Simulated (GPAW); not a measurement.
# STM contrast on alpha-In2S3 ferroelectric layer monolayer

What would a tunnelling microscope show on alpha-In2S3 ferroelectric layer monolayer?

Calculated with GPAW 26.7.0; GPAW, PAW setups; layer in a repeated cell with vacuum, relaxation of atoms and in-plane cell, in the first sound run; inputs show where later runs differ.

## (1) The starting structure

The cell holds 5 atoms: 3 S and 2 In. Its edges and angles: a = 3.940 Å, b = 3.940 Å, c = 20.625 Å, α = 90.0°, β = 90.0°, γ = 120.0°. Vacuum lies along c.

## (2) Relaxing the atoms

The atoms are relaxed first, since the surface dipole, and with it the work function, follows the positions of the outer layers.

File run.py:

```python
import json
import numpy as np
from ase import Atoms
from ase.filters import FrechetCellFilter
from ase.optimize import BFGS
from gpaw import GPAW, PW

slab = Atoms(
    ['S', 'In', 'S', 'In', 'S'],
    positions=[
        [0.00000, 0.00000, 7.00000],
        [-0.00000, 2.27476, 8.23837],
        [-0.00000, 2.27476, 10.70837],
        [1.97000, 1.13738, 12.37507],
        [0.00000, 0.00000, 13.62507]],
    cell=[[3.94, 0.0, 0.0], [-1.97, 3.41214, 0.0], [0.0, 0.0, 20.6251]],
    pbc=[True, True, True])

slab.calc = GPAW(mode=PW(600), xc='PBE', kpts={'size': (9, 9, 1), 'gamma': True},
                 occupations={'name': 'fermi-dirac', 'width': 0.05}, nbands='160%',
                 convergence={'density': 1e-05}, maxiter=200,
                 symmetry={'tolerance': 1e-3}, txt='slab.txt')
result = {}
# The in-plane cell is free; stress needs a cell that repeats along all three vectors
path = []
opt = BFGS(FrechetCellFilter(slab, mask=[1, 1, 0, 0, 0, 1]), maxstep=0.2)
opt.attach(lambda: path.append((slab.get_potential_energy(), slab.positions.tolist(), slab.get_forces().tolist())))
result['relaxed'] = bool(opt.run(fmax=0.02, steps=45))
result['path'] = path
result['cell'] = slab.cell.tolist()
print('in-plane lattice', slab.cell.cellpar().round(4)[[0, 1, 5]])
energy = slab.get_potential_energy()
fermi = slab.calc.get_fermi_level()
v = slab.calc.get_electrostatic_potential().mean((0, 1)) - fermi
n = slab.calc.get_pseudo_density().mean((0, 1))
L = slab.cell[2, 2]
z = np.arange(len(v)) * L / len(v)
low, high = slab.positions[:, 2].min(), slab.positions[:, 2].max()
below, above = np.interp([low - 4.8, high + 4.8], z, v)
slopes = [np.interp(x, z, np.gradient(v, z)) for x in (low - 4.8, high + 4.8)]
eps = np.array([[slab.calc.get_eigenvalues(k, s) for k in range(len(slab.calc.get_ibz_k_points()))]
                for s in range(slab.calc.get_number_of_spins())]) - fermi
top, bottom = eps[eps < 0].max(), eps[eps > 0].min()
dipole = slab.get_dipole_moment()[2]
print(f'energy {energy:.4f} eV, Fermi level {fermi:.4f} eV, dipole {dipole:.5f} e A')
print(f'potential 4.8 A off the faces, from the Fermi level: lower {below:.4f} eV, upper {above:.4f} eV')
print(f'slope of the potential there: lower {slopes[0]:.5f}, upper {slopes[1]:.5f} eV/A')
print(f'nearest levels on the mesh: {top:.4f} and {bottom:.4f} eV')
print('magnetic moment', round(slab.get_magnetic_moment(), 3))
result.update(energy=energy, fermi=fermi, dipole=dipole, below=below, above=above, slopes=slopes, edges=[top, bottom],
              z=z.tolist(), v=v.tolist(), n=n.tolist(), positions=slab.positions.tolist(),
              forces=slab.get_forces(apply_constraint=False).tolist(), moments=slab.get_magnetic_moments().tolist())
json.dump(result, open('result.json', 'w'))
```

Launch:

```
> OMP_NUM_THREADS=1 OPENBLAS_NUM_THREADS=1 python run.py
```

The program printed:

```text
Step          Energy          fmax
BFGS:    0      -20.511171        0.684819
BFGS:    1      -20.522898        0.603132
BFGS:    2      -20.563578        0.398806
BFGS:    3      -20.567181        0.332743
BFGS:    4      -20.578348        0.263997
BFGS:    5      -20.579563        0.202423
BFGS:    6      -20.582395        0.093941
BFGS:    7      -20.582764        0.079391
BFGS:    8      -20.584124        0.067028
BFGS:    9      -20.584492        0.045657
BFGS:   10      -20.584835        0.043061
BFGS:   11      -20.585112        0.043214
BFGS:   12      -20.585450        0.033905
BFGS:   13      -20.585579        0.013223
in-plane lattice [  3.9219   3.9219 120.    ]
energy -20.5856 eV, Fermi level -1.0270 eV, dipole -0.17233 e A
potential 4.8 A off the faces, from the Fermi level: lower 5.4176 eV, upper 5.9445 eV
slope of the potential there: lower -0.11354, upper -0.11345 eV/A
nearest levels on the mesh: -0.6672 and 0.5282 eV
magnetic moment 0.0
```

Elapsed: 12 min, on 1 thread of Intel Xeon Platinum 8488C (Sapphire Rapids), shared host; peak memory 0.49 GiB.

Numbers from this step:

```yaml
dipole_along_the_normal: -0.1723 e·Å
levels_nearest_the_fermi_level_on_the_mesh: -0.6672, 0.5282 eV from the Fermi level
```

Table of electrostatic potential energy of an electron (without an applied field's), less the Fermi level, planar mean by z:

z (Å), electrostatic potential energy of an electron (without an applied field's), less the Fermi level, planar mean (eV) and a bar from the least value:
```
      0.0        5.7 #############################
      0.5        5.6 #############################
      1.0        5.6 #############################
      1.5        5.5 #############################
      2.0        5.5 #############################
      2.5        5.4 #############################
      3.0        5.3 #############################
      3.5        5.3 ############################
      4.0        5.2 ############################
      4.5        5.2 ############################
      5.0        5.1 ############################
      5.5        4.8 ############################
      6.0        4.0 ##########################
      6.5        0.1 ####################
      7.0      -11.0 #
      7.5       -9.6 ####
      8.0      -11.9 
      8.5      -11.8 
      9.0       -2.1 ################
      9.5        2.3 #######################
     10.0        1.3 ######################
     10.5       -7.8 #######
     11.0       -5.9 ##########
     11.5       -1.8 #################
     12.0       -8.9 #####
     12.5      -11.6 
     13.0       -6.5 #########
     13.5      -11.4 #
     14.0       -1.2 ##################
     14.5        4.6 ###########################
     15.0        5.9 ##############################
     15.5        6.2 ##############################
     16.0        6.2 ##############################
     16.5        6.1 ##############################
     17.0        6.1 ##############################
     17.5        6.0 ##############################
     18.0        6.0 ##############################
     18.5        5.9 ##############################
     19.0        5.9 #############################
     19.5        5.8 #############################
     20.0        5.8 #############################
     20.5        5.7 #############################
```

Table of pseudo valence density, planar mean by z:

z (Å), pseudo valence density, planar mean (e/Å³) and a bar:
```
      3.5       0.00 
      4.0       0.00 
      4.5       0.00 
      5.0       0.00 
      5.5       0.01 
      6.0       0.06 ##
      6.5       0.20 #######
      7.0       0.29 ##########
      7.5       0.43 ##############
      8.0       0.78 ##########################
      8.5       0.78 ##########################
      9.0       0.19 ######
      9.5       0.11 ####
     10.0       0.20 #######
     10.5       0.29 ##########
     11.0       0.33 ###########
     11.5       0.27 #########
     12.0       0.64 #####################
     12.5       0.90 ##############################
     13.0       0.44 ###############
     13.5       0.30 ##########
     14.0       0.25 #########
     14.5       0.09 ###
     15.0       0.02 #
     15.5       0.00 
     16.0       0.00 
     16.5       0.00 
     17.0       0.00
```

The relaxation lowered the energy of the cell by 0.0744 eV (energies extrapolated to zero smearing; the optimiser's log prints free energies). The largest force left on a free atom is 0.013 eV/Å.

## (3) The slab's potential

The work function is the vacuum plateau of the electrostatic potential less the Fermi level; a dipole layer lets the two faces have plateaus of their own.

This step: GPAW, PAW setups; slab in vacuum (GPAW 26.7.0).

The cell differs from the one that the last finished run ended in (c 20.625 → 20.383 Å).

File run.py:

```python
import json
import numpy as np
from ase import Atoms
from ase.dft.stm import STM
from gpaw import GPAW, PW

slab = Atoms(
    ['S', 'In', 'S', 'In', 'S'],
    positions=[
        [0.00000, -0.00000, 7.00000],
        [0.00000, 2.26430, 8.14287],
        [0.00000, 2.26430, 10.55249],
        [1.96095, 1.13215, 12.17722],
        [-0.00000, 0.00000, 13.38311]],
    cell=[[3.92189, -0.0, 0.0], [-1.96095, 3.39646, 0.0], [0.0, 0.0, 20.3831]],
    pbc=[True, True, False])

slab.calc = GPAW(mode=PW(400), xc='PBE', kpts={'size': (9, 9, 1), 'gamma': True},
                 occupations={'name': 'fermi-dirac', 'width': 0.05}, nbands='160%',
                 convergence={'density': 1e-05}, maxiter=200,
                 poissonsolver={'dipolelayer': 'xy'},
                 symmetry={'tolerance': 1e-3}, txt='slab.txt')
result = {}
energy = slab.get_potential_energy()
fermi = slab.calc.get_fermi_level()
v = slab.calc.get_electrostatic_potential().mean((0, 1)) - fermi
n = slab.calc.get_pseudo_density().mean((0, 1))
L = slab.cell[2, 2]
z = np.arange(len(v)) * L / len(v)
low, high = slab.positions[:, 2].min(), slab.positions[:, 2].max()
below, above = np.interp([low - 4.8, high + 4.8], z, v)
slopes = [np.interp(x, z, np.gradient(v, z)) for x in (low - 4.8, high + 4.8)]
eps = np.array([[slab.calc.get_eigenvalues(k, s) for k in range(len(slab.calc.get_ibz_k_points()))]
                for s in range(slab.calc.get_number_of_spins())]) - fermi
top, bottom = eps[eps < 0].max(), eps[eps > 0].min()
dipole = slab.get_dipole_moment()[2]
print(f'energy {energy:.4f} eV, Fermi level {fermi:.4f} eV, dipole {dipole:.5f} e A')
print(f'potential 4.8 A off the faces, from the Fermi level: lower {below:.4f} eV, upper {above:.4f} eV')
print(f'slope of the potential there: lower {slopes[0]:.5f}, upper {slopes[1]:.5f} eV/A')
print(f'nearest levels on the mesh: {top:.4f} and {bottom:.4f} eV')
print('magnetic moment', round(slab.get_magnetic_moment(), 3))
result.update(energy=energy, fermi=fermi, dipole=dipole, below=below, above=above, slopes=slopes, edges=[top, bottom],
              z=z.tolist(), v=v.tolist(), n=n.tolist(), positions=slab.positions.tolist(),
              forces=slab.get_forces(apply_constraint=False).tolist(), moments=slab.get_magnetic_moments().tolist())

# Images need the states of the whole zone, up to time reversal
slab.calc = slab.calc.fixed_density(symmetry={'point_group': False}, txt='states.txt', nbands='280%',
                                    convergence={'bands': 'CBM+2.3'})
stm = STM(slab)
result['stm'] = []
for bias in [-1.5, 2.0]:
    height = high + 3.0
    current = stm.get_averaged_current(bias, height)
    x, y, h = stm.scan(bias, current)
    i, f = divmod(height / L * stm.ldos.shape[2], 1)
    I = abs((1 - f) * stm.ldos[:, :, int(i)] + f * stm.ldos[:, :, int(i) + 1])
    print(f'bias {bias} V: mean current at 3.0 A {current:.4e}, corrugation {np.ptp(h):.4f} A')
    result['stm'].append(dict(bias=bias, current=current, h=(h - high).tolist(), I=I.tolist()))
json.dump(result, open('result.json', 'w'))
```

The program printed:

```text
energy -20.2506 eV, Fermi level -0.9734 eV, dipole -0.10722 e A
potential 4.8 A off the faces, from the Fermi level: lower 4.9559 eV, upper 6.4101 eV
slope of the potential there: lower -0.00012, upper 0.00009 eV/A
nearest levels on the mesh: -0.6440 and 0.5061 eV
magnetic moment 0.0
bias -1.5 V: mean current at 3.0 A 7.3446e-05, corrugation 0.5894 A
bias 2.0 V: mean current at 3.0 A 1.3596e-05, corrugation 0.4134 A
```

Run time: 2.1 min. Hardware: 1 thread; peak memory 0.52 GiB.

This step gave:

- dipole along the normal: -0.1072 e·Å
- levels nearest the Fermi level on the mesh: -0.6440, 0.5061 eV from the Fermi level
- upper work function: 6.410 eV
- lower work function: 4.956 eV
- corrugation -1.5: 0.5894 Å
- corrugation 2: 0.4134 Å
- upper ionisation energy: 7.054 eV

The electrostatic potential energy of an electron (without an applied field's), less the Fermi level, planar mean oscillates, so the rows of the table below give means over windows of 1.7 Å about each position, cut where the curve ends. Its maxima inside the range that stand out by 2 % of the span (Å: eV): 7.5: -8.76, 9.6: 2.63, 11.3: -1.61, 12.8: -6.37, 19.2: 6.41. Its minima: 7.0: -13.1, 8.1: -14.0, 10.5: -10.1, 12.2: -12.8, 13.4: -11.4.

Electrostatic potential energy of an electron (without an applied field's), less the Fermi level, planar mean against z; means over each step:

```
z (Å)  electrostatic potential energy of an electron (without an applied field's), less the Fermi level, planar mean (eV)
 0.85                                                                                                                5.04
 2.55                                                                                                                4.96
 4.25                                                                                                                4.94
 5.95                                                                                                                1.64
 7.65                                                                                                               -11.5
 9.35                                                                                                              -0.505
11.05                                                                                                               -5.58
12.75                                                                                                               -9.68
14.45                                                                                                                3.26
16.15                                                                                                                6.39
17.85                                                                                                                6.41
19.55                                                                                                                6.37
```

Table of pseudo valence density, planar mean by z:

z (Å), pseudo valence density, planar mean (e/Å³) and a bar:
```
      3.5       0.00 
      4.0       0.00 
      4.5       0.00 
      5.0       0.00 
      5.5       0.02 #
      6.0       0.09 ###
      6.5       0.25 ########
      7.0       0.30 #########
      7.5       0.48 ###############
      8.0       0.95 ##############################
      8.5       0.54 #################
      9.0       0.14 #####
      9.5       0.12 ####
     10.0       0.24 #######
     10.5       0.28 #########
     11.0       0.31 ##########
     11.5       0.30 #########
     12.0       0.85 ###########################
     12.5       0.70 ######################
     13.0       0.41 #############
     13.5       0.29 #########
     14.0       0.21 #######
     14.5       0.06 ##
     15.0       0.01 
     15.5       0.00 
     16.0       0.00 
     16.5       0.00 
     17.0       0.00
```

Tip height over the top atom over a1 and a2. Sample bias -1.5 V, constant current at the mean current 3.0 Å over the top atom.

Values in Å, 12 rows by 16 columns, each cell a mean:
```
3.25 3.22 3.18 3.13 3.04 2.94 2.86 2.80 2.81 2.89 2.97 3.07 3.14 3.19 3.24 3.25
3.20 3.16 3.11 3.04 2.94 2.85 2.78 2.76 2.83 2.91 3.00 3.08 3.15 3.18 3.21 3.22
3.12 3.08 3.01 2.93 2.83 2.75 2.72 2.74 2.83 2.92 3.00 3.07 3.12 3.15 3.16 3.15
3.00 2.94 2.88 2.80 2.72 2.69 2.69 2.74 2.83 2.90 2.96 3.01 3.06 3.07 3.07 3.05
2.88 2.84 2.78 2.74 2.71 2.71 2.72 2.75 2.81 2.87 2.91 2.94 2.96 2.96 2.95 2.93
2.81 2.80 2.79 2.79 2.79 2.79 2.78 2.79 2.80 2.82 2.83 2.84 2.85 2.85 2.84 2.82
2.86 2.89 2.91 2.92 2.92 2.90 2.88 2.84 2.80 2.76 2.74 2.73 2.73 2.75 2.77 2.81
2.97 3.00 3.03 3.03 3.01 2.98 2.94 2.88 2.80 2.73 2.70 2.69 2.72 2.78 2.85 2.91
3.09 3.11 3.12 3.12 3.09 3.04 2.97 2.90 2.81 2.73 2.70 2.72 2.81 2.89 2.97 3.03
3.18 3.19 3.19 3.17 3.13 3.07 2.99 2.91 2.80 2.75 2.76 2.83 2.93 3.02 3.09 3.14
3.24 3.24 3.22 3.19 3.13 3.06 2.97 2.89 2.80 2.79 2.84 2.93 3.03 3.11 3.17 3.21
3.27 3.26 3.22 3.17 3.11 3.02 2.93 2.85 2.80 2.84 2.92 3.01 3.11 3.17 3.22 3.25
```
Columns: a1 from 0 to 0.95; rows upwards: a2 from 0 to 0.95.

Local density of states summed over the bias window over a1 and a2. Sample bias -1.5 V, constant height 3.0 Å over the top atom.

Values in units of 1e-4 arbitrary, 12 rows by 16 columns, each cell a mean:
```
1.6 1.5 1.3 1.1 0.8 0.6 0.5 0.4 0.4 0.5 0.7 0.9 1.1 1.4 1.5 1.6
1.4 1.2 1.0 0.8 0.6 0.5 0.4 0.4 0.5 0.6 0.7 0.9 1.2 1.3 1.4 1.5
1.1 0.9 0.8 0.6 0.5 0.4 0.4 0.4 0.5 0.6 0.7 0.9 1.1 1.2 1.2 1.2
0.7 0.6 0.5 0.4 0.4 0.3 0.3 0.4 0.5 0.6 0.7 0.8 0.9 0.9 0.9 0.8
0.5 0.5 0.4 0.4 0.4 0.4 0.4 0.4 0.4 0.5 0.6 0.6 0.7 0.7 0.6 0.6
0.4 0.4 0.4 0.4 0.4 0.4 0.4 0.4 0.4 0.4 0.5 0.5 0.5 0.5 0.5 0.5
0.5 0.5 0.6 0.6 0.6 0.6 0.5 0.5 0.4 0.4 0.4 0.4 0.4 0.4 0.4 0.4
0.7 0.7 0.8 0.8 0.8 0.7 0.6 0.5 0.4 0.4 0.4 0.3 0.4 0.4 0.5 0.6
0.9 1.0 1.1 1.0 0.9 0.8 0.7 0.6 0.4 0.4 0.4 0.4 0.4 0.5 0.7 0.8
1.3 1.4 1.3 1.3 1.1 0.9 0.7 0.6 0.4 0.4 0.4 0.5 0.6 0.8 1.0 1.1
1.6 1.6 1.5 1.3 1.1 0.9 0.7 0.5 0.4 0.4 0.5 0.6 0.8 1.0 1.2 1.4
1.7 1.6 1.5 1.3 1.0 0.8 0.6 0.5 0.4 0.5 0.6 0.8 1.0 1.2 1.5 1.6
```
Columns: a1 from 0 to 0.95; rows upwards: a2 from 0 to 0.95.

Tip height over the top atom over a1 and a2. Sample bias 2 V, constant current at the mean current 3.0 Å over the top atom.

Ten even steps from '0' (2.75 Å) to '9' (3.16 Å):
```
99988765444456788999
99987765444567789999
98877655445567788999
88776554445567788888
77765554455567778888
66655544455566677777
55554444445555566665
44444444444444444444
44444554444443333334
44455555444332222233
44555555443221111223
45666665443210001234
56777765432100001234
67777765432100012345
78888776432100123467
88988876432111234678
99998876432222346788
99998876433233467889
99998875443344578899
99998765444445678999
```
Columns: a1 from 0 to 0.95; rows upwards: a2 from 0 to 0.95.

(Part 1 of 2 ends here.)

[Logs are printed without paths, hosts, clocks, repeated set-up lines and the standing remarks that a program may print on its own settings, such as how far it seeks lower states.]

[Hosts, paths, dates, database ids (printed as entryN), source tags and the programs' standing remarks are cut or masked in the printed files.]
